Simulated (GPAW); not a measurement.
Planning a run of GPAW 26.7.0 on TiSe2 (2H monolayer). The input:

```python
import json
import numpy as np
from gpaw.mpi import world
from gpaw.response.g0w0 import G0W0

gw = G0W0('full.gpw',
    filename='gw',
    kpts=[0, 16, 22],
    bands=(10, 14),
    ecut=24,
    nbands=38,
    truncation='2D',
    integrate_gamma='sphere',
    q0_correction=True,
    frequencies={'type': 'nonlinear', 'domega0': 0.15, 'omega2': 15.0},
    eta=0.1,
    nblocksmax=True)
gw.calculate()
res = {mode: {k: v for k, v in r.items() if k != 'sigma_eskwn'}
       for mode, r in gw.all_results.items()}

if world.rank == 0:
    with open('result.json', 'w') as f:
        json.dump(res, f, default=lambda x: x.tolist())
```

```sh
mpirun -n 8 gpaw python run.py
```

The stored states that it reads are on a 15×15×1 mesh. The cell holds 3 atoms: 1 Ti and 2 Se. Cell: a = 3.392 Å, b = 3.392 Å, c = 14.600 Å, α = 90.0°, β = 90.0°, γ = 120.0°. Vacuum lies along c.

**Question.** How long will it take on 8 MPI ranks of Arm Neoverse V1, shared host, and how much memory?

It took 2.4 min; on shared hardware allow 71 s to 4.7 min. Peak host memory was 3.8 GiB.

The screening grows as filled bands × empty bands × pairs of k points, times the square of the screening basis for the matrix.

[Paths, hosts, dates, memory and timing lines, banners, echoed tables and standing remarks are left out of the program output.]

[Logs are printed without paths, hosts, clocks, repeated set-up lines and the standing remarks that a program may print on its own settings, such as how far it seeks lower states.]

[Runs of the session that timed out or met a known fault of the program may be left out.]

[Hosts, paths, dates, database ids (printed as entryN), source tags and the programs' standing remarks are cut or masked in the printed files.]
